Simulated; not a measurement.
# 1T-PdS2 monolayer in a perpendicular field, part 2 of 4

Wanted: the out-of-plane response of the 1T-PdS2 monolayer. A positive field points along +c.

Plane-wave DFT, LDA, built-in PAW (the session's first sound run).

So far. Step 2 (Relaxation): The lattice constant a goes from 3.550 to 3.478 Å.

## (3) Atoms held, field 0, start network

A sawtooth potential applies the field, turning back in the middle of the vacuum. With the dipole correction the typed value is the field outside the slab. The induced dipole is small, so the SCF threshold is tight.

The cell differs from the one that the last finished run ended in (c 35.378 → 20.448 Å).

input.yaml reads:

```yaml
crystal:
  lattice:
    - [3.4775016045, 0.0, 0.0]
    - [-1.7387508023, 3.0116047312, 0.0]
    - [0.0, 0.0, 20.4475837822]
  atoms:
    - { symbol: S, position: [0.6666666667, 0.3333333333, 0.4401498043] }
    - { symbol: Pd, position: [0.0, 0.0, 0.5] }
    - { symbol: S, position: [0.3333333333, 0.6666666667, 0.5598501957] }
kpoints:
  mp_grid: { grid: [18, 18, 1] }
  band_path:
    path: [[0, 0, 0], [0.5, 0, 0], [0.33333333, 0.33333333, 0], [0, 0, 0]]
    npoints: 16
hamiltonian:
  xc: lda
scf:
  occupations: { method: fermi_dirac, width: 0.02585 }
  convergence: { dr2_threshold: 1.0e-10 }
efield:
  axis: 3
  dipole_correction: true
  ramp_position: 0.97
  ramp_width: 0.06
  amplitude: 0
output:
  dos: { projected: true, e_range: [-6, 5] }
  bader: true
  write_potential: true
  write_density: true
  volumetric_format: npy
  elf: true
```

Command:

```
dft run input.yaml --threads 2 --pin off --max-ram 3072MiB --backend cpu --events-out ev --progress --plain --runs-dir out
```

Numbers of over 12 decimals in the logs are rounded to 6 here.

What it wrote:

```text
[...]
Crystal: 3 atoms, lattice volume = 214.145 Å³
Basis set: ecut = 420 eV, 4191 PW (Γ)
Bands: 19, of which v1, the nominal top of the filled ones, is band 15 counted from 1 (14 counted from 0)
Symmetry: 6 space group operations
k-points: 37 of 324 (time reversal used)
[...]
SCF iter   1: F=—  HF=-8584.261871 eV  |F-HF|=—  |Δ(HF+E_count)|=         —  Δρ=2.97e-3  dr2=9.48e-3  ethr=1.77e-3  p=0.000 e·Å  D=3.15e-14 V/Å  ΔV_dip=-0.00 eV  dr2_dipole=9.87e-8  V_vac-E_F(+/−)=5.93/5.93 eV  ⟨swp⟩=9.8  Hψ=4898  notcnv=0
efield: sawtooth ramp at fractional position 0.9700 (set: `efield.ramp_position`, or a place that a band, a saddle search or an elastic batch's reference lends), width 0.0600; the density the first Hamiltonian is built on has a dipole p = 0.000 e·Å; the dipole correction subtracts the counter field D = 3.15e-14 V/Å, which shifts the + side's vacuum level by -0.00 eV against the − side's; the planar-averaged density in the ramp window peaks in size at 3.9e-6 e/Å³
[...]
SCF iter   2: F=—  HF=-8584.259139 eV  |F-HF|=—  |Δ(HF+E_count)|=   2.73e-3  Δρ=1.44e-3  dr2=2.53e-3  ethr=3.16e-5  p=0.000 e·Å  D=2.04e-4 V/Å  ΔV_dip=-0.00 eV  dr2_dipole=4.82e-6  V_vac-E_F(+/−)=5.89/5.89 eV  ⟨swp⟩=2.6  Hψ=1724  notcnv=0
[...]
SCF iter  13: F=-8584.259085 eV  HF=-8584.259085 eV  |F-HF|=1.15e-10  |Δ(HF+E_count)|=  3.64e-12  Δρ=8.27e-8  dr2=9.25e-11  ethr=1.00e-12  p=-0.000 e·Å  D=-4.28e-7 V/Å  ΔV_dip=0.00 eV  dr2_dipole=1.90e-11  V_vac-E_F(+/−)=5.86/5.86 eV  ⟨swp⟩=3.6  Hψ=1728  notcnv=0
SCF 1 converged in 13 iterations: F = -8584.259085 eV  dr2 = 9.25e-11
[...]
NSCF: frozen V_eff on 49 k-points
efield: sawtooth ramp at fractional position 0.9700 (kept from the solve that this one continues, or follows in the run), width 0.0600; the density the first Hamiltonian is built on has a dipole p = -0.000 e·Å; the dipole correction subtracts the counter field D = -4.28e-7 V/Å, which shifts the + side's vacuum level by +0.00 eV against the − side's; the planar-averaged density in the ramp window peaks in size at 1.9e-6 e/Å³
[...]
SCF converged after 13 iterations
Free energy (F): -8584.259085 eV
[...]
Internal energy: -8584.259085 eV  (E = F + TS)
E sigma→0 (E₀):  -8584.259085 eV
Fermi energy:    -1.903419 eV
Dipole field:    D = 0.000005 V/Å  (p = 0.000006 e·Å, saw-weighted, corrected)
Work function:   Φ+ = 5.8551 eV   Φ− = 5.8552 eV
Levels:          The Fermi level and band energies are counted from a zero that moves with the ramp; work functions are not
[...]
--- Band table (eV; the first three rows and the last of 37) ---
  k-point 0: bands = [... 11 lower, -3.5172, -3.2111, -2.5330, -2.5330, 0.2143, 0.2143, 3.1581, 3.3486]
  k-point 1: bands = [... 11 lower, -3.5995, -3.1473, -2.5811, -2.5338, 0.0149, 0.1651, 3.2365, 3.4444]
  k-point 2: bands = [... 11 lower, -3.8302, -2.9804, -2.6884, -2.5532, -0.4615, 0.0458, 3.4446, 3.6422]
  k-point 36: bands = [... 11 lower, -5.3519, -4.8122, -3.6379, -3.6379, -0.9352, -0.9352, 5.1998, 6.4013]
--- Bader charges: 3 sites ---
  site symbol  charge [e]  shift [e]
     0      S     -0.2201     0.0087
     1     Pd      0.4402     0.0174
     2      S     -0.2201     0.0087
  estimated error of the sums over rays = 3.6e-4 e
```

The job ended after 15 s (2 threads of Intel Xeon 6975P-C (Granite Rapids), shared host; peak memory 0.54 GiB).

Reading the cycles: dr2 is the Hartree energy of the density residual (eV), the measure of convergence; HF is the Harris–Foulkes estimate of the energy, which meets the free energy F at convergence.

Numbers from this step:

| Item | Value |
| --- | --- |
| gap on the k-mesh | 1.236 eV |
| dipole along the normal | 6.20e-6 e·Å |
| gap along the path | 1.242 eV |
| smallest direct gap along the path | 1.413 eV |
| ionisation energy, upper face | 6.485 eV |
| electron affinity, upper face | 5.242 eV |
| gap, the smaller of path and mesh | 1.236 eV |

Running mean over a fixed 2.7 Å (it still follows the layers) of the planar mean; the ramp of the sawtooth is left out. The electron's electrostatic potential energy less the Fermi level by z:

z (Å), electron's electrostatic potential energy less the Fermi level (eV) and a bar from the least value:
```
      3.0       5.86 ##############################
      3.5       5.86 ##############################
      4.0       5.86 ##############################
      4.5       5.85 ##############################
      5.0       5.85 ##############################
      5.5       5.85 ##############################
      6.0       5.82 ##############################
      6.5       5.70 ##############################
      7.0       5.14 #############################
      7.5       3.43 #########################
      8.0       1.08 ####################
      8.5      -1.59 ###############
      9.0      -4.69 ########
      9.5      -7.32 ###
     10.0      -8.59 
     10.5      -8.54 
     11.0      -7.09 ###
     11.5      -4.37 #########
     12.0      -1.29 ###############
     12.5       1.35 #####################
     13.0       3.65 #########################
     13.5       5.26 #############################
     14.0       5.73 ##############################
     14.5       5.83 ##############################
     15.0       5.85 ##############################
     15.5       5.85 ##############################
     16.0       5.85 ##############################
     16.5       5.86 ##############################
     17.0       5.86 ##############################
     17.5       5.86 ##############################
```

The density of states has structure finer than the step of the table below, so its rows give means over 0.25 eV, whole bins alone (the curve runs from -6 to 2.6 eV). Peaks (eV: height): -5.860: 14.2, -4.480: 10.5, -2.910: 5.88, -2.060: 6.42, -0.760: 5.22, 0.860: 5.79, 1.420: 6.64.

Density of states against energy, zero at the Fermi level of the run, which the smearing sets inside the gap; means over each step:

energy (eV), density of states (states/eV a cell) and a bar:
```
    -5.75        6.1 ##############################
    -5.50        0.7 ####
    -5.25        2.3 ###########
    -5.00        2.9 ###############
    -4.75        3.3 ################
    -4.50        5.1 #########################
    -4.25        3.7 ##################
    -4.00        3.6 ##################
    -3.75        1.0 #####
    -3.50        0.8 ####
    -3.25        1.9 #########
    -3.00        3.4 #################
    -2.75        4.0 ####################
    -2.50        1.7 ########
    -2.25        1.5 ########
    -2.00        4.3 #####################
    -1.75        2.8 ##############
    -1.50        2.9 ##############
    -1.25        2.8 ##############
    -1.00        3.1 ###############
    -0.75        3.3 ################
    -0.50        0.0 
    -0.25        0.0 
     0.00        0.0 
     0.25        0.0 
     0.50        0.0 
     0.75        3.0 ###############
     1.00        2.7 #############
     1.25        2.8 ##############
     1.50        4.3 #####################
     1.75        2.8 ##############
     2.00        0.6 ###
     2.25        0.0
```

Projected DOS per atom over height of the atomic layer and energy from the Fermi level. Layers: S Pd S from below.

Ten even steps from '0' (0.00 states/eV) to '9' (3.36 states/eV), each cell a mean:
```
000
000
323
323
323
000
000
000
303
313
222
323
111
242
151
020
040
272
262
232
010
292
```
Columns: height of the atomic layer (Å) from 9 to 11.4; rows upwards: energy from the Fermi level (eV) from -5.96 to 2.59.

Electronic bands along the path, in eV, zero at the Fermi level of the run, which the smearing sets inside the gap:

```
  point  band 12  band 13  band 14  band 15  band 16  band 17  band 18  band 19
      Γ    -1.61    -1.31    -0.63    -0.63     2.12     2.12     5.06     5.25
halfway    -2.60    -1.34    -1.04    -0.88     0.61     1.74     5.87     6.31
      M    -3.21    -2.47    -2.44    -2.03     1.61     1.88     5.48     6.17
halfway    -3.24    -3.13    -1.87    -1.69     1.12     1.44     6.36     7.27
      K    -3.45    -2.91    -1.73    -1.73     0.97     0.97     7.10     8.30
halfway    -2.77    -1.55    -1.46    -0.70     0.97     1.09     6.39     6.48
      Γ    -1.61    -1.31    -0.63    -0.63     2.12     2.12     5.06     5.25
```

Electrostatic potential energy in the ca plane at fractional y = 0.000, with atoms of Pd within 0.2 Å of it. With pseudopotentials it is smooth inside the atoms' cores, unlike the true potential.

Values in eV, 5 rows by 16 columns, each cell a mean:
```
  4   4   4   4   4   4   3  -2 -32 -21   2   4   4   4   4   4
  4   4   4   4   4   4   3  -2  -7  -4   0   3   4   4   4   4
  4   4   4   4   4   4   2  -4  -1  -3  -2   3   4   4   4   4
  4   4   4   4   4   4   3  -1 -14  -8   1   3   4   4   4   4
  4   4   4   4   4   4   3  -3 -35 -24   2   4   4   4   4   4
```
Columns run along c (16.0 Å, from fractional 0.08 to 0.86 of the cell; values clipped at the 3rd and 97th percentile), rows up along a (3.5 Å). Atoms in or near the plane, at fractional coordinates: Pd at (0.50, 0.00).

Valence density in the ca plane at fractional y = 0.000, with atoms of Pd within 0.2 Å of it. It is the smooth field of the valence electrons, not physical close to the nuclei.

Ten steps, logarithmic in the rise over the least value, from '0' (0 e/Å³) to '9' (13 e/Å³), each cell a mean:
```
00000000000000000000137998521000000000000000
00000000000000000001125775321000000000000000
00000000000000000011223333222100000000000000
00000000000000000012232222232110000000000000
00000000000000000012332222232210000000000000
00000000000000000012222222222100000000000000
00000000000000000001223554321100000000000000
00000000000000000001136887421000000000000000
00000000000000000000148999621000000000000000
```
Columns run along c (16.0 Å, from fractional 0.08 to 0.86 of the cell), rows up along a (3.5 Å). Atoms in or near the plane, at fractional coordinates: Pd at (0.50, 0.00).

ELF in the ca plane at fractional y = 0.000, with atoms of Pd within 0.2 Å of it. It is the smooth field of the valence electrons, not physical close to the nuclei.

Ten even steps from '0' (0.00) to '9' (0.72), each cell a mean:
```
00000000000000000001247657521000000000000000
00000000000000000012334665333210000000000000
00000000000000001356763333577642100000000000
00000000000000013689986324799975200000000000
00000000000000014799996325899985210000000000
00000000000000012578885224788863100000000000
00000000000000000134543453355421000000000000
00000000000000000001235676422100000000000000
00000000000000000001247547631000000000000000
```
Columns run along c (16.0 Å, from fractional 0.08 to 0.86 of the cell), rows up along a (3.5 Å). Atoms in or near the plane, at fractional coordinates: Pd at (0.50, 0.00).

The gap is 1.24 eV, with the valence edge 6.48 eV and the conduction edge 5.24 eV under the upper vacuum level.

## (4) Single point, field 0.1 V/Å

Changes to input.yaml since step 3:

```diff
@@ -22,8 +22,6 @@
   dipole_correction: true
-  ramp_position: 0.97
-  ramp_width: 0.06
-  amplitude: 0
+  ramp_position: 0.9389
+  ramp_width: 0.1223
+  amplitude: 0.1
 output:
-  dos: { projected: true, e_range: [-6, 5] }
-  bader: true
   write_potential: true
@@ -31,2 +29 @@
   volumetric_format: npy
-  elf: true
```

What it wrote:

```text
[...]
Crystal: 3 atoms, lattice volume = 214.145 Å³
Basis set: ecut = 420 eV, 4191 PW (Γ)
Bands: 19, of which v1, the nominal top of the filled ones, is band 15 counted from 1 (14 counted from 0)
Symmetry: 6 space group operations
k-points: 37 of 324 (time reversal used)
[...]
--- Band table (eV; the first three rows and the last of 37) ---
  k-point 0: bands = [... 11 lower, -3.5183, -3.2113, -2.5336, -2.5336, 0.2138, 0.2138, 3.0527, 3.4099]
  k-point 1: bands = [... 11 lower, -3.6003, -3.1476, -2.5817, -2.5343, 0.0143, 0.1646, 3.1240, 3.5171]
  k-point 2: bands = [... 11 lower, -3.8309, -2.9811, -2.6888, -2.5538, -0.4620, 0.0452, 3.3129, 3.7402]
  k-point 36: bands = [... 11 lower, -5.3524, -4.8127, -3.6421, -3.6347, -0.9376, -0.9339, 5.1981, 6.3724]
[key lines of the parts left out:]
SCF converged after 12 iterations
Free energy (F): -8584.260391 eV
Fermi energy:    -1.903987 eV
Dipole field:    D = 0.022071 V/Å  (p = 0.026120 e·Å, saw-weighted, corrected)
```

Run time: 7.2 s. Hardware: 2 threads; peak memory 0.53 GiB.

The dipole is 0.0261 e·Å, and the gap 1.236 eV.

## (5) Atoms held, field -0.1 V/Å

Changes to input.yaml since step 4:

```diff
@@ -24,3 +24,3 @@
   ramp_width: 0.1223
-  amplitude: 0.1
+  amplitude: -0.1
 output:
```

What it wrote:

```text
[...]
Crystal: 3 atoms, lattice volume = 214.145 Å³
Basis set: ecut = 420 eV, 4191 PW (Γ)
Bands: 19, of which v1, the nominal top of the filled ones, is band 15 counted from 1 (14 counted from 0)
Symmetry: 6 space group operations
k-points: 37 of 324 (time reversal used)
[...]
--- Band table (eV; the first three rows and the last of 37) ---
  k-point 0: bands = [... 11 lower, -3.5181, -3.2111, -2.5334, -2.5334, 0.2139, 0.2139, 3.0528, 3.4100]
  k-point 1: bands = [... 11 lower, -3.6002, -3.1475, -2.5815, -2.5342, 0.0145, 0.1648, 3.1241, 3.5173]
  k-point 2: bands = [... 11 lower, -3.8307, -2.9809, -2.6886, -2.5536, -0.4618, 0.0454, 3.3131, 3.7403]
  k-point 36: bands = [... 11 lower, -5.3523, -4.8125, -3.6420, -3.6346, -0.9375, -0.9337, 5.1983, 6.3726]
[key lines of the parts left out:]
SCF converged after 14 iterations
Free energy (F): -8584.260391 eV
Fermi energy:    -1.903824 eV
Dipole field:    D = -0.022072 V/Å  (p = -0.026121 e·Å, saw-weighted, corrected)
```

Elapsed: 7.5 s, on 2 threads; peak memory 0.52 GiB; 15 s of CPU time.

The dipole is -0.0261 e·Å, and the gap 1.236 eV.

## (6) Atoms held, field 0.2 V/Å

Changes to input.yaml since step 5:

```diff
@@ -24,3 +24,3 @@
   ramp_width: 0.1223
-  amplitude: -0.1
+  amplitude: 0.2
 output:
```

What it wrote:

```text
[...]
Crystal: 3 atoms, lattice volume = 214.145 Å³
Basis set: ecut = 420 eV, 4191 PW (Γ)
Bands: 19, of which v1, the nominal top of the filled ones, is band 15 counted from 1 (14 counted from 0)
Symmetry: 6 space group operations
k-points: 37 of 324 (time reversal used)
[...]
--- Band table (eV; the first three rows and the last of 37) ---
  k-point 0: bands = [... 11 lower, -3.5213, -3.2115, -2.5351, -2.5351, 0.2123, 0.2123, 2.8411, 3.4870]
  k-point 1: bands = [... 11 lower, -3.6027, -3.1486, -2.5831, -2.5358, 0.0129, 0.1631, 2.9038, 3.6127]
  k-point 2: bands = [... 11 lower, -3.8327, -2.9830, -2.6898, -2.5553, -0.4635, 0.0437, 3.0764, 3.8590]
  k-point 36: bands = [... 11 lower, -5.3539, -4.8141, -3.6473, -3.6325, -0.9410, -0.9336, 5.1931, 6.3373]
[key lines of the parts left out:]
SCF converged after 14 iterations
Free energy (F): -8584.264309 eV
Fermi energy:    -1.905528 eV
Dipole field:    D = 0.044152 V/Å  (p = 0.052251 e·Å, saw-weighted, corrected)
```

Run time: 7.3 s. Hardware: 2 threads; peak memory 0.52 GiB; 14 s of CPU time.

The dipole is 0.0523 e·Å, and the gap 1.236 eV.

## (7) Single point, field -0.2 V/Å

Changes to input.yaml since step 6:

```diff
@@ -24,3 +24,3 @@
   ramp_width: 0.1223
-  amplitude: 0.2
+  amplitude: -0.2
 output:
```

What it wrote:

```text
[...]
Crystal: 3 atoms, lattice volume = 214.145 Å³
Basis set: ecut = 420 eV, 4191 PW (Γ)
Bands: 19, of which v1, the nominal top of the filled ones, is band 15 counted from 1 (14 counted from 0)
Symmetry: 6 space group operations
k-points: 37 of 324 (time reversal used)
[...]
--- Band table (eV; the first three rows and the last of 37) ---
  k-point 0: bands = [... 11 lower, -3.5209, -3.2112, -2.5348, -2.5348, 0.2126, 0.2126, 2.8413, 3.4874]
  k-point 1: bands = [... 11 lower, -3.6024, -3.1483, -2.5828, -2.5355, 0.0132, 0.1634, 2.9040, 3.6130]
  k-point 2: bands = [... 11 lower, -3.8324, -2.9827, -2.6895, -2.5550, -0.4632, 0.0440, 3.0766, 3.8592]
  k-point 36: bands = [... 11 lower, -5.3536, -4.8138, -3.6470, -3.6322, -0.9407, -0.9332, 5.1935, 6.3376]
[key lines of the parts left out:]
SCF converged after 13 iterations
Free energy (F): -8584.264309 eV
Fermi energy:    -1.905211 eV
Dipole field:    D = -0.044154 V/Å  (p = -0.052254 e·Å, saw-weighted, corrected)
```

It took 7.2 s on 2 threads; peak memory 0.52 GiB.

The dipole is -0.0523 e·Å, and the gap 1.236 eV.

## (8) Atoms held, field 0.35 V/Å

Changes to input.yaml since step 7:

```diff
@@ -22,6 +22,8 @@
   dipole_correction: true
-  ramp_position: 0.9389
-  ramp_width: 0.1223
-  amplitude: -0.2
+  ramp_position: 0.9102
+  ramp_width: 0.1796
+  amplitude: 0.35
 output:
+  dos: { projected: true, e_range: [-6, 5] }
+  bader: true
   write_potential: true
@@ -29 +31,2 @@
   volumetric_format: npy
+  elf: true
```

What it wrote:

```text
[...]
Crystal: 3 atoms, lattice volume = 214.145 Å³
Basis set: ecut = 420 eV, 4191 PW (Γ)
Bands: 19, of which v1, the nominal top of the filled ones, is band 15 counted from 1 (14 counted from 0)
Symmetry: 6 space group operations
k-points: 37 of 324 (time reversal used)
[...]
k-point 2: bands = [... 11 lower, -3.8374, -2.9881, -2.6922, -2.5591, -0.4673, 0.0400, 2.6556, 3.5810]
  k-point 36: bands = [... 11 lower, -5.3577, -4.8178, -3.6567, -3.6307, -0.9475, -0.9346, 5.1796, 6.2727]
--- Bader charges: 3 sites ---
  site symbol  charge [e]  shift [e]
     0      S     -0.2415     0.0086
     1     Pd      0.4402     0.0174
     2      S     -0.1987     0.0088
  estimated error of the sums over rays = 3.6e-4 e
[key lines of the parts left out:]
SCF converged after 14 iterations
Free energy (F): -8584.275089 eV
Fermi energy:    -1.909433 eV
Dipole field:    D = 0.077302 V/Å  (p = 0.091483 e·Å, saw-weighted, corrected)
```

Wall time 16 s (2 threads); peak memory 0.52 GiB; 31 s of CPU time.

The dipole is 0.0915 e·Å, and the gap 1.236 eV.

(Part 2 of 4 ends here.)

[Logs are printed without paths, hosts, clocks, repeated set-up lines and the standing remarks that a program may print on its own settings, such as how far it seeks lower states.]

[Hosts, paths, dates, database ids (printed as entryN), source tags and the programs' standing remarks are cut or masked in the printed files.]

[Maps of the electrostatic potential energy from the program leave out the sawtooth potential of an applied field or a dipole correction, so their vacuum need not be flat; planar profiles and work functions include it.]

[The density of states shown here was stored with 400 of the rows of the run's finer table, so its peaks can read low, often by over a quarter, or be missed, and its means over a window can be off by a tenth or more.]
